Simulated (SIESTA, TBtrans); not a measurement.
# Green-function transport: 1 layer of Ag in Pt(100), on the host's in-plane sites, first of a series, part 3 of 4

How does the conductance change along a series of junctions, the first being 1 layer of Ag in Pt(100), on the host's in-plane sites? The current runs along the third cell vector; the first and last atoms are layers of the leads.

SIESTA 5.4.2 and TBtrans 5.4.2; PBE, numerical atomic orbitals (SZP), PseudoDojo norm-conserving files converted to PSML; Green functions with half-infinite leads (the session's first sound run).

So far, conductance (G₀): step 4 (transmission at zero bias, 14 atoms, case layers 1) 0.765; step 6 (2 layers of Ag in Pt(100), on the host's in-plane sites, case …) 0.578. Also open channels of the lead: step 4 2.06.

### 8. T(E) at 0 V, 16 atoms, case layers 3

This step: PBE, numerical atomic orbitals (SZP), PseudoDojo norm-conserving files converted to PSML; Hamiltonian of the periodic cell between leads' self-energies (TBtrans 5.4.2).

TBT.fdf reads:

```
TS.Voltage 0 eV
TBT.HS DEV.TSHS
%block TBT.k
  18 0 0 0.0
  0 18 0 0.0
  0 0 1 0.0
%endblock TBT.k
%block TBT.Contour.line
  from -1.02 eV to 1.02 eV
  delta 0.04 eV
  method mid-rule
%endblock TBT.Contour.line
TBT.T.Bulk true
TBT.DOS.Gf true
TBT.T.Eig 0
TBT.Elecs.Eta 0.0001 eV
%include DEV.fdf
```

Started as:

```bash
$ OMP_NUM_THREADS=1 mpirun -n 4 tbtrans TBT.fdf > s2.tbt0.out
```

What it wrote:

```text
[set-up: chosen lines alone; mixer, timer, moment and ruler lines and repeats of a warning are left out throughout]
                           *  WELCOME TO TBtrans  *
reinit: Reading from file TBT.fdf
reinit: System Label: DEV
tbt: Number of transport k-points = 164
tbt: Electronic temperature (reference)             =  300.0000 K
tbt: No applied bias
tbt:           >> Electrodes <<
tbt: >> Left
tbt:   Chemical shift                               =    0.000000 eV
tbt:   Electronic temperature                       =  300.000000 K
[...]
tbt:   Chemical shift                               =    0.000000 eV
tbt:   Electronic temperature                       =  300.000000 K
tbt:   Electrode self-energy imaginary Eta          =  0.1000E-03 eV
ts:              >> TBtrans contour <<
 Left principal cell is perfect!
 Right principal cell is perfect!
Region (8): [A]-device
  [ 5 -- 12 ]
  [ 1 -- 4 ]
  [ 5 -- 8 ]
  [ 13 -- 16 ]
  [ 9 -- 12 ]
Region (3): [TRI] device region
tbt: [memory] sum of electrode and sparse: 3.529 MB
tbt: Estimated file size of DEV.TBT.nc: 6.741 MB
[...]
Currents (ensure entire Fermi function window):
Left -> Right, V [V] / I [A]:  0.00000     V /  0.00000     A
Left -> Right, V [V] / P [W]:  0.00000     V /  0.00000     W
```

Run time: 36 s. Hardware: 4 MPI ranks of Intel Xeon Platinum 8559C (Emerald Rapids), shared host; peak memory 0.2 GiB.

One spin. Transmission against energy, zero at the Fermi level:

energy (eV), transmission and a bar from the least value:
```
   -1.000      0.368 
   -0.920      0.381 #
   -0.800      0.442 #######
   -0.720      0.445 #######
   -0.600      0.488 ###########
   -0.520      0.494 ###########
   -0.440      0.571 ##################
   -0.320      0.601 #####################
   -0.240      0.608 #####################
   -0.160      0.589 ####################
   -0.040      0.602 #####################
    0.000      0.590 ####################
    0.040      0.590 ####################
    0.160      0.602 #####################
    0.240      0.607 #####################
    0.320      0.615 ######################
    0.440      0.641 ########################
    0.520      0.641 ########################
    0.600      0.640 ########################
    0.720      0.639 ########################
    0.800      0.661 ##########################
    0.920      0.660 ##########################
    1.000      0.706 ##############################
```

The conductance is 0.592 G0, 23 % under that of the case layers 1. Per area that is a resistance of 0.00172 Ω µm², or 1.23 fΩ m² once the contact resistance of the lead's 2.091 channels (thermal mean) is taken off.

### 9. The junction at zero bias, 16 atoms, case layers 4

This step: PBE, numerical atomic orbitals (SZP), PseudoDojo norm-conserving files converted to PSML; periodic run of the junction (SIESTA 5.4.2).

System of this step: 4 layers of Ag in Pt(100), on the host's in-plane sites. The cell holds 16 atoms: 12 Pt and 4 Ag. Its edges and angles: a = 2.807 Å, b = 2.807 Å, c = 32.890 Å, α = 90.0°, β = 90.0°, γ = 90.0°. Regions: left electrode layer, 4 atoms (4 Pt); scattering region, 8 atoms (4 Pt and 4 Ag); right electrode layer, 4 atoms (4 Pt). The structure's axis is c.

Changed here: layers 4.

DEV.fdf reads:

```
SystemLabel DEV
NumberOfAtoms 16
NumberOfSpecies 2
%block ChemicalSpeciesLabel
  1 78 Pt
  2 47 Ag
%endblock ChemicalSpeciesLabel
LatticeConstant 1.0 Ang
%block LatticeVectors
  2.807214 0.000000 0.000000
  0.000000 2.807214 0.000000
  0.000000 0.000000 32.889707
%endblock LatticeVectors
AtomicCoordinatesFormat Ang
%block AtomicCoordinatesAndAtomicSpecies
  0.000000 0.000000 0.992500 1
  1.403607 1.403607 2.977500 1
  0.000000 0.000000 4.962500 1
  1.403607 1.403607 6.947500 1
  0.000000 0.000000 8.932500 1
  1.403607 1.403607 10.917500 1
  0.000000 0.000000 13.043713 2
  1.403607 1.403607 15.311140 2
  0.000000 0.000000 17.578567 2
  1.403607 1.403607 19.845994 2
  0.000000 0.000000 21.972207 1
  1.403607 1.403607 23.957207 1
  0.000000 0.000000 25.942207 1
  1.403607 1.403607 27.927207 1
  0.000000 0.000000 29.912207 1
  1.403607 1.403607 31.897207 1
%endblock AtomicCoordinatesAndAtomicSpecies
XC.Functional GGA
XC.Authors PBE
PAO.BasisSize SZP
PAO.EnergyShift 0.01 Ry
PAO.SplitNorm 0.15
Mesh.Cutoff 300 Ry
ElectronicTemperature 300 K
Spin non-polarized
MaxSCFIterations 200
SCF.MustConverge true
SCF.DM.Tolerance 0.0001
SCF.H.Tolerance 0.001 eV
SCF.Mixer.Method Pulay
SCF.Mixer.Weight 0.05
SCF.Mixer.History 10
WriteMullikenPop 1
%block kgrid.MonkhorstPack
  10 0 0 0.0
  0 10 0 0.0
  0 0 2 0.0
%endblock kgrid.MonkhorstPack
%block TS.Elecs
  Left
  Right
%endblock TS.Elecs
%block TS.Elec.Left
  HS ELEC.TSHS
  chemical-potential Left
  semi-inf-direction -A3
  electrode-position 1
  bulk true
  Eta 0.0001 eV
  Out-of-core true
  tbt.Out-of-core false
%endblock TS.Elec.Left
%block TS.Elec.Right
  HS ELEC.TSHS
  chemical-potential Right
  semi-inf-direction +A3
  electrode-position end -1
  bulk true
  Eta 0.0001 eV
  Out-of-core true
  tbt.Out-of-core false
%endblock TS.Elec.Right
%block TS.ChemPots
  Left
  Right
%endblock TS.ChemPots
%block TS.ChemPot.Left
  mu V/2
  contour.eq
    begin
      C-Left
      T-Left
    end
%endblock TS.ChemPot.Left
%block TS.Contour.C-Left
  part circle
  from -120.0 eV + V/2 to -10 kT + V/2
  points 40
  method g-legendre
%endblock TS.Contour.C-Left
%block TS.Contour.T-Left
  part tail
  from prev to inf
  points 10
  method g-fermi
%endblock TS.Contour.T-Left
%block TS.ChemPot.Right
  mu -V/2
  contour.eq
    begin
      C-Right
      T-Right
    end
%endblock TS.ChemPot.Right
%block TS.Contour.C-Right
  part circle
  from -120.0 eV - V/2 to -10 kT - V/2
  points 40
  method g-legendre
%endblock TS.Contour.C-Right
%block TS.Contour.T-Right
  part tail
  from prev to inf
  points 10
  method g-fermi
%endblock TS.Contour.T-Right
TS.Elecs.Neglect.Principal true
TS.Contours.Eq.Pole 2.5 eV
%block TS.Contours.nEq
  neq
%endblock TS.Contours.nEq
%block TS.Contour.nEq.neq
  part line
  from -|V|/2 - 5 kT to |V|/2 + 5 kT
  delta 0.02 eV
  method mid-rule
%endblock TS.Contour.nEq.neq
Diag.ParallelOverK true
SaveElectrostaticPotential true
DM.UseSaveDM true
SolutionMethod diagon
TS.HS.Save true
```

Started as:

```bash
$ OMP_NUM_THREADS=1 mpirun -n 4 siesta DEV.fdf > s3.scf0.out
```

What it wrote:

```text
[...]
initatomlists: Number of atoms, orbitals, and projectors:     16   208   456
siesta: k-grid: Number of k-points = 116
Attempting to read DM from file... Failed...
InitMesh: MESH = 30 x 30 x 360 = 324000
[...]
iscf     Eharris(eV)        E_KS(eV)     FreeEng(eV)     dDmax    Ef(eV) dHmax(eV)
[...]
scf:   28   -59495.229605   -59495.229594   -59495.276626  0.000166 -2.213899  0.014173
   scf:   29   -59495.229608   -59495.229602   -59495.276630  0.000064 -2.214052  0.009905
   scf:   30   -59495.229605   -59495.229604   -59495.276632  0.000052 -2.214470  0.001712
   scf:   31   -59495.229600   -59495.229602   -59495.276632  0.000021 -2.214750  0.000982
[...]
SCF Convergence by DM+H criterion
max |DM_out - DM_in|         :     0.0000209430
max |H_out - H_in|      (eV) :     0.0009819053
SCF cycle converged after 31 iterations
siesta:         Total =  -59495.229602
siesta:         Fermi =      -2.214750
Job completed
```

Elapsed: 59 s, on 4 MPI ranks; peak memory 0.86 GiB.

Counted from each run's Fermi level, the end layer's on-site energies lie 0.0039 eV from those of the bulk electrode, a small step on average.

### 10. T(E) at 0 V, 16 atoms, case layers 4

This step: PBE, numerical atomic orbitals (SZP), PseudoDojo norm-conserving files converted to PSML; Hamiltonian of the periodic cell between leads' self-energies (TBtrans 5.4.2).

TBT.fdf is that of step 8.

Started as:

```bash
$ OMP_NUM_THREADS=1 mpirun -n 4 tbtrans TBT.fdf > s3.tbt0.out
```

What it wrote:

```text
[set-up: chosen lines alone; mixer, timer, moment and ruler lines and repeats of a warning are left out throughout]
                           *  WELCOME TO TBtrans  *
reinit: Reading from file TBT.fdf
reinit: System Label: DEV
tbt: Number of transport k-points = 164
tbt: Electronic temperature (reference)             =  300.0000 K
tbt: No applied bias
tbt:           >> Electrodes <<
tbt: >> Left
tbt:   Chemical shift                               =    0.000000 eV
tbt:   Electronic temperature                       =  300.000000 K
[...]
tbt:   Chemical shift                               =    0.000000 eV
tbt:   Electronic temperature                       =  300.000000 K
tbt:   Electrode self-energy imaginary Eta          =  0.1000E-03 eV
ts:              >> TBtrans contour <<
 Left principal cell is perfect!
 Right principal cell is perfect!
Region (8): [A]-device
  [ 5 -- 12 ]
  [ 1 -- 4 ]
  [ 5 -- 8 ]
  [ 13 -- 16 ]
  [ 9 -- 12 ]
Region (3): [TRI] device region
tbt: [memory] sum of electrode and sparse: 3.519 MB
tbt: Estimated file size of DEV.TBT.nc: 6.741 MB
[...]
Currents (ensure entire Fermi function window):
Left -> Right, V [V] / I [A]:  0.00000     V /  0.00000     A
Left -> Right, V [V] / P [W]:  0.00000     V /  0.00000     W
```

The job ended after 45 s (4 MPI ranks; peak memory 0.2 GiB).

One spin. Table of transmission by energy, zero at the Fermi level:

```
energy (eV)  transmission
     -1.000         0.356
     -0.960         0.400
     -0.880         0.435
     -0.840         0.443
     -0.800         0.433
     -0.720         0.433
     -0.680         0.441
     -0.640         0.456
     -0.560         0.485
     -0.520         0.481
     -0.440         0.557
     -0.400         0.581
     -0.360         0.595
     -0.280         0.597
     -0.240         0.599
     -0.200         0.586
     -0.120         0.573
     -0.080         0.575
     -0.040         0.579
      0.000         0.580
      0.040         0.611
      0.080         0.629
      0.120         0.633
      0.200         0.630
      0.240         0.629
      0.280         0.628
      0.360         0.651
      0.400         0.650
      0.440         0.648
      0.520         0.646
      0.560         0.645
      0.640         0.643
      0.680         0.642
      0.720         0.641
      0.800         0.661
      0.840         0.661
      0.880         0.658
      0.960         0.653
      1.000         0.703
```

The conductance is 0.591 G0, 23 % under that of the case layers 1. By hand: Mott's formula S = −(π²k²T/3e) d ln T/dE has the factor 7.33 µV/K × eV at 300 K; T(−0.05 eV) = 0.5780 and T(+0.05 eV) = 0.6155 give a slope of 0.629 per eV and S ≈ -4.61 µV/K, against -3.81 from the full integral. Per area that is a resistance of 0.00172 Ω µm², or 1.23 fΩ m² once the contact resistance of the lead's 2.091 channels (thermal mean) is taken off.

### 11. The junction at zero bias, 18 atoms, case layers 5

This step: PBE, numerical atomic orbitals (SZP), PseudoDojo norm-conserving files converted to PSML; periodic run of the junction (SIESTA 5.4.2).

System of this step: 5 layers of Ag in Pt(100), on the host's in-plane sites. The cell holds 18 atoms: 13 Pt and 5 Ag. Its edges and angles: a = 2.807 Å, b = 2.807 Å, c = 37.142 Å, α = 90.0°, β = 90.0°, γ = 90.0°. Regions: left electrode layer, 4 atoms (4 Pt); scattering region, 10 atoms (5 Pt and 5 Ag); right electrode layer, 4 atoms (4 Pt). The structure's axis is c.

Changed here: layers 5.

Edit DEV.fdf of step 9 so:

```diff
@@ -1,3 +1,3 @@
 SystemLabel DEV
-NumberOfAtoms 16
+NumberOfAtoms 18
 NumberOfSpecies 2
@@ -11,3 +11,3 @@
   0.000000 2.807214 0.000000
-  0.000000 0.000000 32.889707
+  0.000000 0.000000 37.142134
 %endblock LatticeVectors
@@ -25,8 +25,10 @@
   1.403607 1.403607 19.845994 2
-  0.000000 0.000000 21.972207 1
-  1.403607 1.403607 23.957207 1
-  0.000000 0.000000 25.942207 1
-  1.403607 1.403607 27.927207 1
-  0.000000 0.000000 29.912207 1
-  1.403607 1.403607 31.897207 1
+  0.000000 0.000000 22.113421 2
+  1.403607 1.403607 24.239634 1
+  0.000000 0.000000 26.224634 1
+  1.403607 1.403607 28.209634 1
+  0.000000 0.000000 30.194634 1
+  1.403607 1.403607 32.179634 1
+  0.000000 0.000000 34.164634 1
+  1.403607 1.403607 36.149634 1
 %endblock AtomicCoordinatesAndAtomicSpecies
```

Started as:

```bash
$ OMP_NUM_THREADS=1 mpirun -n 4 siesta DEV.fdf > s4.scf0.out
```

What it wrote:

```text
[...]
initatomlists: Number of atoms, orbitals, and projectors:     18   234   506
siesta: k-grid: Number of k-points = 116
Attempting to read DM from file... Failed...
InitMesh: MESH = 30 x 30 x 400 = 360000
[...]
iscf     Eharris(eV)        E_KS(eV)     FreeEng(eV)     dDmax    Ef(eV) dHmax(eV)
[...]
scf:   29   -67264.383360   -67264.383359   -67264.439655  0.000024 -2.209001  0.002979
   scf:   30   -67264.383360   -67264.383360   -67264.439655  0.000013 -2.209014  0.002038
   scf:   31   -67264.383360   -67264.383360   -67264.439655  0.000018 -2.208985  0.001990
   scf:   32   -67264.383360   -67264.383360   -67264.439655  0.000019 -2.208997  0.000843
[...]
SCF Convergence by DM+H criterion
max |DM_out - DM_in|         :     0.0000185914
max |H_out - H_in|      (eV) :     0.0008431289
SCF cycle converged after 32 iterations
siesta:         Total =  -67264.383360
siesta:         Fermi =      -2.208997
Job completed
```

It took 77 s on 4 MPI ranks; peak memory 0.89 GiB.

Counted from each run's Fermi level, the end layer's on-site energies lie 0.0019 eV from those of the bulk electrode, a small step on average.

### 12. Transmission at zero bias, 18 atoms, case layers 5

This step: PBE, numerical atomic orbitals (SZP), PseudoDojo norm-conserving files converted to PSML; Hamiltonian of the periodic cell between leads' self-energies (TBtrans 5.4.2).

TBT.fdf is that of step 10.

Started as:

```bash
$ OMP_NUM_THREADS=1 mpirun -n 4 tbtrans TBT.fdf > s4.tbt0.out
```

What it wrote:

```text
[set-up: chosen lines alone; mixer, timer, moment and ruler lines and repeats of a warning are left out throughout]
                           *  WELCOME TO TBtrans  *
reinit: Reading from file TBT.fdf
reinit: System Label: DEV
tbt: Number of transport k-points = 164
tbt: Electronic temperature (reference)             =  300.0000 K
tbt: No applied bias
tbt:           >> Electrodes <<
tbt: >> Left
tbt:   Chemical shift                               =    0.000000 eV
tbt:   Electronic temperature                       =  300.000000 K
[...]
tbt:   Electronic temperature                       =  300.000000 K
tbt:   Electrode self-energy imaginary Eta          =  0.1000E-03 eV
ts:              >> TBtrans contour <<
 Left principal cell is perfect!
 Right principal cell is perfect!
Region (10): [A]-device
  [ 5 -- 14 ]
  [ 1 -- 4 ]
  [ 5 -- 8 ]
  [ 15 -- 18 ]
  [ 11 -- 14 ]
Region (3): [TRI] device region
tbt: [memory] sum of electrode and sparse: 3.850 MB
tbt: Estimated file size of DEV.TBT.nc: 7.571 MB
[...]
Currents (ensure entire Fermi function window):
Left -> Right, V [V] / I [A]:  0.00000     V /  0.00000     A
Left -> Right, V [V] / P [W]:  0.00000     V /  0.00000     W
```

It took 45 s on 4 MPI ranks; peak memory 0.21 GiB.

One spin. Table of transmission by energy, zero at the Fermi level:

```
energy (eV)  transmission
     -1.000         0.367
     -0.920         0.375
     -0.880         0.405
     -0.800         0.449
     -0.720         0.430
     -0.640         0.450
     -0.600         0.468
     -0.520         0.478
     -0.440         0.523
     -0.360         0.564
     -0.320         0.563
     -0.240         0.594
     -0.200         0.598
     -0.160         0.592
     -0.120         0.562
     -0.040         0.594
      0.000         0.594
      0.040         0.584
      0.120         0.593
      0.160         0.605
      0.240         0.619
      0.320         0.622
      0.360         0.648
      0.440         0.649
      0.520         0.650
      0.600         0.649
      0.640         0.648
      0.720         0.645
      0.800         0.667
      0.880         0.663
      0.920         0.660
      1.000         0.690
```

The conductance is 0.590 G0, 23 % under that of the case layers 1. Per area that is a resistance of 0.00172 Ω µm², or 1.24 fΩ m² once the contact resistance of the lead's 2.091 channels (thermal mean) is taken off.

### 13. The junction at zero bias, 18 atoms, case layers 6

This step: PBE, numerical atomic orbitals (SZP), PseudoDojo norm-conserving files converted to PSML; periodic run of the junction (SIESTA 5.4.2).

System of this step: 6 layers of Ag in Pt(100), on the host's in-plane sites. The cell holds 18 atoms: 12 Pt and 6 Ag. Its edges and angles: a = 2.807 Å, b = 2.807 Å, c = 37.425 Å, α = 90.0°, β = 90.0°, γ = 90.0°. Regions: left electrode layer, 4 atoms (4 Pt); scattering region, 10 atoms (4 Pt and 6 Ag); right electrode layer, 4 atoms (4 Pt). The structure's axis is c.

Changed here: layers 6.

Edit DEV.fdf of step 11 so:

```diff
@@ -11,3 +11,3 @@
   0.000000 2.807214 0.000000
-  0.000000 0.000000 37.142134
+  0.000000 0.000000 37.424561
 %endblock LatticeVectors
@@ -26,9 +26,9 @@
   0.000000 0.000000 22.113421 2
-  1.403607 1.403607 24.239634 1
-  0.000000 0.000000 26.224634 1
-  1.403607 1.403607 28.209634 1
-  0.000000 0.000000 30.194634 1
-  1.403607 1.403607 32.179634 1
-  0.000000 0.000000 34.164634 1
-  1.403607 1.403607 36.149634 1
+  1.403607 1.403607 24.380848 2
+  0.000000 0.000000 26.507061 1
+  1.403607 1.403607 28.492061 1
+  0.000000 0.000000 30.477061 1
+  1.403607 1.403607 32.462061 1
+  0.000000 0.000000 34.447061 1
+  1.403607 1.403607 36.432061 1
 %endblock AtomicCoordinatesAndAtomicSpecies
```

Started as:

```bash
$ OMP_NUM_THREADS=1 mpirun -n 4 siesta DEV.fdf > s5.scf0.out
```

What it wrote:

```text
[...]
initatomlists: Number of atoms, orbitals, and projectors:     18   234   492
siesta: k-grid: Number of k-points = 116
Attempting to read DM from file... Failed...
InitMesh: MESH = 30 x 30 x 400 = 360000
[...]
iscf     Eharris(eV)        E_KS(eV)     FreeEng(eV)     dDmax    Ef(eV) dHmax(eV)
[...]
scf:   31   -67928.930953   -67928.930948   -67928.977578  0.000079 -2.199654  0.005786
   scf:   32   -67928.930955   -67928.930952   -67928.977579  0.000035 -2.199710  0.005362
   scf:   33   -67928.930955   -67928.930954   -67928.977579  0.000042 -2.199599  0.001537
   scf:   34   -67928.930956   -67928.930955   -67928.977580  0.000012 -2.199602  0.000800
[...]
SCF Convergence by DM+H criterion
max |DM_out - DM_in|         :     0.0000123157
max |H_out - H_in|      (eV) :     0.0008003096
SCF cycle converged after 34 iterations
siesta:         Total =  -67928.930955
siesta:         Fermi =      -2.199602
Job completed
```

Wall time 87 s (4 MPI ranks); peak memory 0.88 GiB.

Counted from each run's Fermi level, the end layer's on-site energies lie 0.0014 eV from those of the bulk electrode, a small step on average.

(Continued in part 4 of 4.)

[Logs are printed without paths, hosts, clocks, repeated set-up lines and the standing remarks that a program may print on its own settings, such as how far it seeks lower states.]

[Hosts, paths, dates, database ids (printed as entryN), source tags and the programs' standing remarks are cut or masked in the printed files.]

[The hand estimate by Mott's formula is printed only where it lies within 25 % of the full integral.]
